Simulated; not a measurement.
## In5GaAsP5 (zincblende [001] superlattice): a band-gap study from PBEsol to G0W0 at the band limit

The study climbs from cheap functionals to G0W0 on In5GaAsP5 (zincblende [001] superlattice) and then asks what each convergence step is worth.

Method: density functionals, hybrids, G0W0, plane waves, PAW.

This is a report of a sequence of runs, with most program output left out.

In doubt: masses and optical values from hybrid runs of this build are listed as unsure (step 7), which bears on the screening that GW takes from such a start.

## Step 1: The structure

The cell holds 12 atoms: 5 In, 5 P, 1 Ga and 1 As. Cell: a = 4.133 Å, b = 4.125 Å, c = 17.537 Å, α = 90.0°, β = 90.0°, γ = 90.0°. It derives from InP. Regions: InP, 10 atoms (5 In and 5 P); GaAs, 2 atoms (1 Ga and 1 As). The structure's axis is c.

The structure was relaxed with PBEsol. The runs that relaxed it are not among those shown.

## Step 2: PBEsol bands

Levels along a band path, at the cheap level, show where the edges lie and whether the meshes to come will hold them.

This step: DFT, PBEsol, plane waves, PAW; PAW set soft_1.

input.yaml reads:

```yaml
crystal:
  lattice:
    - [4.1332598782, 0.0, 0.0]
    - [0.0, 4.1253048562, 0.0]
    - [0.0, 0.0, 17.5367592594]
  atoms:
    - { symbol: In, position: [0.0, 0.0, 0.0409443277] }
    - { symbol: P, position: [0.5, 0.0, 0.1251862792] }
    - { symbol: In, position: [0.5, 0.5, 0.2098120849] }
    - { symbol: P, position: [0.0, 0.5, 0.2940255058] }
    - { symbol: In, position: [0.0, 0.0, 0.378538387] }
    - { symbol: P, position: [0.5, 0.0, 0.4627472475] }
    - { symbol: In, position: [0.5, 0.5, 0.5472457918] }
    - { symbol: P, position: [0.0, 0.5, 0.6314348115] }
    - { symbol: In, position: [0.0, 0.0, 0.7158660317] }
    - { symbol: P, position: [0.5, 0.0, 0.8007035066] }
    - { symbol: Ga, position: [0.5, 0.5, 0.8727902691] }
    - { symbol: As, position: [0.0, 0.5, 0.9499982473] }
kpoints:
  mp_grid: { grid: [6, 6, 2] }
  band_path:
    path:
      - [[0.0, 0.0, 0.0], [0.5, 0.0, 0.0], [0.5, 0.5, 0.0], [0.0, 0.5, 0.0], [0.0, 0.0, 0.0], [0.0, 0.0, 0.5], [0.5, 0.0, 0.5], [0.5, 0.5, 0.5], [0.0, 0.5, 0.5], [0.0, 0.0, 0.5]]
      - [[0.5, 0.0, 0.0], [0.5, 0.0, 0.5]]
      - [[0.0, 0.5, 0.0], [0.0, 0.5, 0.5]]
      - [[0.5, 0.5, 0.0], [0.5, 0.5, 0.5]]
    npoints: 10
hamiltonian:
  xc: pbesol
  pseudopotentials: { kind: paw, paw: { folder: soft_1 }, xc_functional: pbe }
scf:
  occupations: { method: fermi_dirac, width: 0.02 }
  n_extra_bands: 8
output:
  eigenvalues: true
  write_density: true
  write_potential: true
  elf: true
  volumetric_format: npy
```

Started as:

```
> dft run input.yaml --threads 3 --pin off --max-ram 92160MiB --backend cuda --events-out ev --progress --plain --runs-dir out --devices 1 --max-vram 13GiB
```

It took 13 s on 1 × NVIDIA H100 80GB HBM3 (shared by 6 runs) with 3 threads of AMD EPYC 7R13 (Zen 3), shared host; peak memory 1.2 GiB.

Numbers from this step:

```
filled bands         : 59
gap                  : 0.4278 eV
valence top at       : Γ
conduction bottom at : Γ
least direct gap     : 0.4278 eV
```

The gap is direct, at Γ.

The electronic bands at the labelled points (eV, zero at the top of the highest nominally filled band):

```
    point  band 56  band 57  band 58  band 59  band 60  band 61  band 62  band 63
        Γ    -0.73    -0.11    -0.07     0.00     0.43     1.47     1.60     1.80
  halfway    -0.77    -0.75    -0.67    -0.22     1.40     1.72     1.96     2.30
        X    -1.07    -1.05    -1.05    -0.60     1.32     1.79     1.84     1.86
  halfway    -1.84    -1.79    -1.75    -1.66     2.40     2.47     2.52     2.53
        S    -2.49    -2.48    -2.40    -2.37     1.45     1.60     1.95     2.06
  halfway    -1.82    -1.82    -1.73    -1.71     2.40     2.44     2.50     2.55
        Y    -1.09    -1.07    -1.06    -1.05     1.44     1.78     1.80     1.84
  halfway    -0.81    -0.80    -0.70    -0.32     1.48     1.74     2.02     2.20
        Γ    -0.73    -0.11    -0.07     0.00     0.43     1.47     1.60     1.80
  halfway    -0.56    -0.52    -0.14    -0.06     0.82     1.46     1.60     1.81
        Z    -0.39    -0.38    -0.29    -0.17     1.22     1.39     1.64     1.67
  halfway    -0.84    -0.75    -0.51    -0.28     1.43     1.75     2.08     2.31
        U    -1.05    -1.05    -1.04    -0.60     1.05     1.32     2.09     2.57
  halfway    -1.98    -1.86    -1.74    -1.69     2.22     2.30     2.37     2.41
        R    -2.64    -2.63    -2.55    -2.50     1.85     1.96     1.99     2.13
  halfway    -1.97    -1.94    -1.73    -1.73     2.22     2.27     2.35     2.45
        T    -1.06    -1.06    -1.05    -1.05     1.08     1.31     2.25     2.56
  halfway    -0.84    -0.73    -0.50    -0.45     1.55     1.77     2.08     2.27
        Z    -0.39    -0.38    -0.29    -0.17     1.22     1.39     1.64     1.67
jump to X    -1.07    -1.05    -1.05    -0.60     1.32     1.79     1.84     1.86
  halfway    -1.07    -1.05    -1.05    -0.60     1.17     1.47     1.96     2.29
        U    -1.05    -1.05    -1.04    -0.60     1.05     1.32     2.09     2.57
jump to Y    -1.09    -1.07    -1.06    -1.05     1.44     1.78     1.80     1.84
  halfway    -1.09    -1.08    -1.06    -1.05     1.22     1.46     2.03     2.24
        T    -1.06    -1.06    -1.05    -1.05     1.08     1.31     2.25     2.56
jump to S    -2.49    -2.48    -2.40    -2.37     1.45     1.60     1.95     2.06
```

Electrostatic potential energy in the ca plane at fractional y = 0.500, with atoms of In and P and Ga and As within 0.2 Å of it. With pseudopotentials it is smooth inside the atoms' cores, unlike the true potential.

Values in eV, 6 rows by 16 columns, each cell a mean:
```
  6  11  10   7 -23  -8  10  11   9  -9 -22   8  11  10  -1  -1
 10  11   5  -8   2   8  11   9  -5  -2   5  11  10   4   1   3
 11  11  -6 -30  -2  11  11   7 -27 -17  10  11  10   5   6   9
 11  11  -3 -28   0  11  11   7 -24 -14  10  11  10   4   4   9
  9  11   8   0  -3   5  11  10   2   0  -1  10  11   6   1  -2
  5  11  10   7 -27 -12  10  11  10 -12 -27   8  11  10   0   4
```
Columns run along c (17.5 Å; values clipped at the 3rd and 97th percentile), rows up along a (4.1 Å). Atoms in or near the plane, at fractional coordinates: In at (0.21, 0.50), P at (0.29, 0.00), In at (0.55, 0.50), P at (0.63, 0.00), Ga at (0.87, 0.50), As at (0.95, 0.00).

Valence density in the ca plane at fractional y = 0.500, with atoms of In and P and Ga and As within 0.2 Å of it. It is the smooth field of the valence electrons, not physical close to the nuclei.

Ten steps, logarithmic in the rise over the least value, from '0' (0 e/Å³) to '9' (30 e/Å³), each cell a mean:
```
10000000001221210000000001211210000000013884
10000000011222110000000011222110000000112332
00000001222111100000001222111000000001121111
00000002555210000000012554210000000013642100
00000013676310000000014676310000000026982100
00000013676310000000013665210000000015862100
00000001343211000000001343110000000012321110
00000000111221100000000111221100000000112221
10000000001222210000000001222210000000012553
20000000001211221000000001211210000000014995
```
Columns run along c (17.5 Å), rows up along a (4.1 Å). Atoms in or near the plane, at fractional coordinates: In at (0.21, 0.50), P at (0.29, 0.00), In at (0.55, 0.50), P at (0.63, 0.00), Ga at (0.87, 0.50), As at (0.95, 0.00).

## Step 3: PBEsol+SOC

Spin-orbit coupling can split or shift the edges; a non-collinear run measures by how much.

This step: DFT, PBEsol with spin-orbit coupling, plane waves, PAW; PAW set soft_1.

input.yaml, the sections that differ from step 2:

```yaml
kpoints:
  mp_grid: { grid: [6, 6, 2] }
  band_path:
    path:
      - [0.0, 0.0, 0.0]
      - [0.5, 0.0, 0.0]
      - [0.5, 0.5, 0.0]
      - [0.0, 0.5, 0.0]
      - [0.0, 0.0, 0.5]
      - [0.5, 0.0, 0.5]
      - [0.5, 0.5, 0.5]
      - [0.0, 0.5, 0.5]
    npoints: 1
hamiltonian:
  xc: pbesol
  pseudopotentials: { kind: paw_fr, paw: { folder: soft_1 }, xc_functional: pbe }
scf:
  occupations: { method: fermi_dirac, width: 0.02 }
  n_extra_bands: 16
magnetization:
  noncollinear: true
  spin_orbit: true
# crystal, output: as in step 2
```

Elapsed: 14 s, on 1 × NVIDIA H100 80GB HBM3 (shared by 6 runs) with 3 threads; peak memory 2.1 GiB.

Numbers from this step:

| Property | Result |
| --- | --- |
| gap | 0.3991 eV |
| valence top at | Γ |
| conduction bottom at | Γ |
| least direct gap | 0.3991 eV |

The gap stands −0.03 eV against PBEsol.

## Step 4: HSE06

The screened hybrid is the usual rung above semilocal functionals: a quarter of exact exchange, cut off beyond a few ångström.

This step: DFT, HSE06, plane waves, PAW; PAW set soft_1.

Changes to input.yaml since step 3:

```diff
@@ -19,3 +19,3 @@
 kpoints:
-  mp_grid: { grid: [6, 6, 2] }
+  mp_grid: { grid: [4, 4, 2] }
   band_path:
@@ -32,10 +32,7 @@
 hamiltonian:
-  xc: pbesol
-  pseudopotentials: { kind: paw_fr, paw: { folder: soft_1 }, xc_functional: pbe }
+  xc: hse06
+  pseudopotentials: { kind: paw, paw: { folder: soft_1 } }
 scf:
-  occupations: { method: fermi_dirac, width: 0.02 }
-  n_extra_bands: 16
-magnetization:
-  noncollinear: true
-  spin_orbit: true
+  occupations: { method: fixed }
+  n_extra_bands: 8
 output:
```

Run time: 67 s. Hardware: 1 × NVIDIA H100 80GB HBM3 (shared by 6 runs) with 3 threads; peak memory 1.9 GiB; 1.8 min of CPU time.

Numbers from this step:

| Item | Value |
| --- | --- |
| gap | 1.309 eV |
| valence top at | Γ |
| conduction bottom at | Γ |
| least direct gap | 1.309 eV |

The gap stands +0.88 eV against PBEsol.

## Step 5: G0W0, 4×4×2 mesh, 315 empty bands, screening to 60 eV, PAW set soft_1 files

Now the one-shot GW correction: screening in the RPA, then the self-energy of the levels asked for. This step takes PAW set soft_1 files.

This step: G0W0 on PBEsol, plane waves, PAW; PAW set soft_1.

Changes to input.yaml since step 4:

```diff
@@ -20,24 +20,12 @@
   mp_grid: { grid: [4, 4, 2] }
-  band_path:
-    path:
-      - [0.0, 0.0, 0.0]
-      - [0.5, 0.0, 0.0]
-      - [0.5, 0.5, 0.0]
-      - [0.0, 0.5, 0.0]
-      - [0.0, 0.0, 0.5]
-      - [0.5, 0.0, 0.5]
-      - [0.5, 0.5, 0.5]
-      - [0.0, 0.5, 0.5]
-    npoints: 1
 hamiltonian:
-  xc: hse06
-  pseudopotentials: { kind: paw, paw: { folder: soft_1 } }
+  xc: pbesol
+  pseudopotentials: { kind: paw, paw: { folder: soft_1 }, xc_functional: pbe }
 scf:
   occupations: { method: fixed }
-  n_extra_bands: 8
-output:
-  eigenvalues: true
-  write_density: true
-  write_potential: true
-  elf: true
-  volumetric_format: npy
+gw:
+  n_empty_bands: 315
+  ecut_chi: 60
+  qp_bands: [v4, c4]
+  qp_kpoints: band_edges
+  screening: { model: contour_deformation }
```

Wall time 49 s (1 × NVIDIA H100 80GB HBM3 (shared by 6 runs) with 3 threads); peak memory 2.2 GiB; 76 s of CPU time.

Numbers from this step:

| Item | Value |
| --- | --- |
| bands summed | 374 |
| RPA ε∞ on this mesh (eigenvalues) | 32.61, 43.60, 56.42 |
| plane waves in the screening matrix | 331 |
| G0W0 gap on the mesh | 1.010 eV |
| k of the valence top | 0, 0, 0 |
| k of the conduction bottom | 0, 0, 0 |
| starting gap on the mesh | 0.4206 eV |
| least direct G0W0 gap on the computed points | 1.010 eV |

The gap on the mesh goes from 0.42 eV to 1.01 eV, a correction of +0.59 eV. Between the two edge states, bare exchange in place of the xc potential would open the gap by 5.24 eV, and correlation takes back 4.65 eV.

## Step 6: G0W0, 4×4×2 mesh, 1247 empty bands, screening to 150 eV, PAW set soft_1 files

Bands and screening cutoff are moved together, since each hides the error of the other.

Changes to input.yaml since step 5:

```diff
@@ -26,4 +26,4 @@
 gw:
-  n_empty_bands: 315
-  ecut_chi: 60
+  n_empty_bands: 1247
+  ecut_chi: 150.0
   qp_bands: [v4, c4]
```

The job ended after 2.7 min (1 × NVIDIA H100 80GB HBM3 (shared by 6 runs) with 3 threads; peak memory 8.1 GiB).

This step gave:

* bands summed: 1306
* RPA ε∞ on this mesh (eigenvalues): 32.55, 43.52, 56.33
* plane waves in the screening matrix: 1215
* q-points in the mesh: 32
* G0W0 gap on the mesh: 0.9947 eV
* k of the valence top: 0, 0, 0
* k of the conduction bottom: 0, 0, 0
* starting gap on the mesh: 0.4206 eV
* Z at the valence top: 0.7345
* Z at the conduction bottom: 0.7550
* least direct G0W0 gap on the computed points: 0.9947 eV

Against the run with 4×4×2 mesh, 315 empty bands, screening to 60 eV, PAW set soft_1 files, the gap moves by −0.015 eV.

Limits: finite bands, cutoff and mesh; mesh may overstate the screening; no spin-orbit coupling; coarse k mesh. v1 is the top filled band, c1 the lowest empty one. Levels before and after the correction, in eV, zero at the valence-band top of each column:

```
           conduction bottom  valence top
Kohn-Sham               0.42         0.00
     G0W0               0.99         0.00
```

```
           level  occupation  energy (eV)
Kohn-Sham   Γ v4           2       -0.737
Kohn-Sham   Γ v3           2       -0.116
Kohn-Sham   Γ v2           2       -0.068
Kohn-Sham   Γ v1           2        0.000
Kohn-Sham   Γ c1           0        0.421
Kohn-Sham   Γ c2           0        1.462
Kohn-Sham   Γ c3           0        1.596
Kohn-Sham   Γ c4           0        1.790
     G0W0   Γ v4           2       -0.751
     G0W0   Γ v3           2       -0.071
     G0W0   Γ v2           2       -0.069
     G0W0   Γ v1           2        0.000
     G0W0   Γ c1           0        0.995
     G0W0   Γ c2           0        1.945
     G0W0   Γ c3           0        2.135
     G0W0   Γ c4           0        2.293
```

The parts of the quasiparticle energy at the two band edges (eV; QP = start + Σx + Σc − Vxc):

```
       run               edge  start      Σx     Σc     Vxc     Z    QP
 374 bands        valence top   7.05  -16.64   1.51  -15.07  0.74  6.99
 374 bands  conduction bottom   7.47  -10.76  -3.14  -14.42  0.76  8.00
1306 bands        valence top   7.05  -16.64   1.12  -15.07  0.73  6.59
1306 bands  conduction bottom   7.47  -10.76  -3.55  -14.42  0.76  7.59
```

## Step 7: G0W0@HSE06, 4×4×2 mesh, 579 empty bands, screening to 90 eV, PAW set soft_1 files

The same correction from a different start measures what one shot leaves open. Bands and cutoff are not those of the step before, so part of the change comes from them.

This step: G0W0 on HSE06, plane waves, PAW; PAW set soft_1.

Changes to input.yaml since step 6:

```diff
@@ -21,4 +21,4 @@
 hamiltonian:
-  xc: pbesol
-  pseudopotentials: { kind: paw, paw: { folder: soft_1 }, xc_functional: pbe }
+  xc: hse06
+  pseudopotentials: { kind: paw, paw: { folder: soft_1 } }
 scf:
@@ -26,4 +26,4 @@
 gw:
-  n_empty_bands: 1247
-  ecut_chi: 150.0
+  n_empty_bands: 579
+  ecut_chi: 90
   qp_bands: [v4, c4]
```

The job ended after 3.7 min (1 × NVIDIA H100 80GB HBM3 (shared by 6 runs) with 3 threads; peak memory 4.1 GiB).

Numbers from this step:

* bands summed: 638
* RPA ε∞ on this mesh (eigenvalues): 9.037, 10.72, 10.89
* plane waves in the screening matrix: 575
* G0W0 gap on the mesh: 1.477 eV
* k of the valence top: 0, 0, 0
* k of the conduction bottom: 0, 0, 0
* starting gap on the mesh: 1.309 eV
* least direct G0W0 gap on the computed points: 1.477 eV

Against the run with 4×4×2 mesh, 1247 empty bands, screening to 150 eV, PAW set soft_1 files on PBEsol, the gap moves by +0.48 eV, while the start moved by +0.89 eV.

## Step 8: The ladder

Times are wall times on 1 × NVIDIA H100 80GB HBM3 (shared by 6 runs) with 3 threads of AMD EPYC 7R13 (Zen 3), shared host, good to a factor of about two. G0W0 rows are gaps on the mesh, lowered by the amount that the mesh misses the start's edges, a rough step that assumes the same correction there.

```
                         level  gap (eV)  least direct gap (eV)     time
                        PBEsol      0.43                   0.43     13 s
                    PBEsol+SOC      0.40                   0.40     14 s
                         HSE06      1.31                   1.31     67 s
 G0W0@PBEsol (315 empty bands)      1.01                      -     49 s
G0W0@PBEsol (1247 empty bands)      0.99                      -  2.7 min
  G0W0@HSE06 (579 empty bands)      1.48                      -  3.7 min
```

## Step 9: Adding up the best estimate

```
                                                                   term      eV  running total (eV)
                                             G0W0 on the mesh, top rung   0.995               0.995
to the limit, by a line in one over the bands through the two top rungs  −0.006               0.989
                                         spin-orbit change, from PBEsol  −0.029               0.960
```

## Step 10: Summary of results

```json
{
 "PBEsol gap": "0.43 eV, direct",
 "HSE06": "1.31 eV",
 "G0W0, top rung on the mesh": "0.99 eV",
 "best estimate, G0W0@PBEsol with spin-orbit change": "0.96 eV",
 "GW settings of the top rung": "4×4×2 mesh, 1247 empty bands, screening to 150 eV, PAW set soft_1 files",
 "known limits": "one-shot GW, static lattice; one k mesh, untested; mesh may overstate the screening; coarse k mesh"
}
```

What this shows: The best estimate for G0W0@PBEsol is 0.96 eV, direct on the mesh, against 0.40 eV at the start (both with spin-orbit coupling). The limit rests on the two highest rungs, unchecked by another pair. Among the functionals HSE06 comes nearest: +0.32 eV from the estimate without its spin-orbit term (0.99 eV). All runs took 8.8 min, 82 % of it in G0W0. The 4×4×2 mesh is coarse for this cell (its supercell is 17 Å along the shortest edge). The RPA ε∞ on it, from the PBEsol start, is 32.55, 43.52 and 56.33; such meshes misread the long-range screening, most where the gap is narrow. The RPA ε∞ on this mesh reaches over 25; with a narrow direct gap a coarse mesh can overstate it, and the correction is then too small.

[Paths, hosts, dates, memory and timing lines, banners, echoed tables and standing remarks are left out of the program output.]

[Logs are printed without paths, hosts, clocks, repeated set-up lines and the standing remarks that a program may print on its own settings, such as how far it seeks lower states.]

[Runs of the session that timed out or met a known fault of the program may be left out.]

[Cells called generated may have been cut or substituted from an entry of the Crystallography Open Database or the Materials Project.]

[Hosts, paths, dates, database ids (printed as entryN), source tags and the programs' standing remarks are cut or masked in the printed files.]
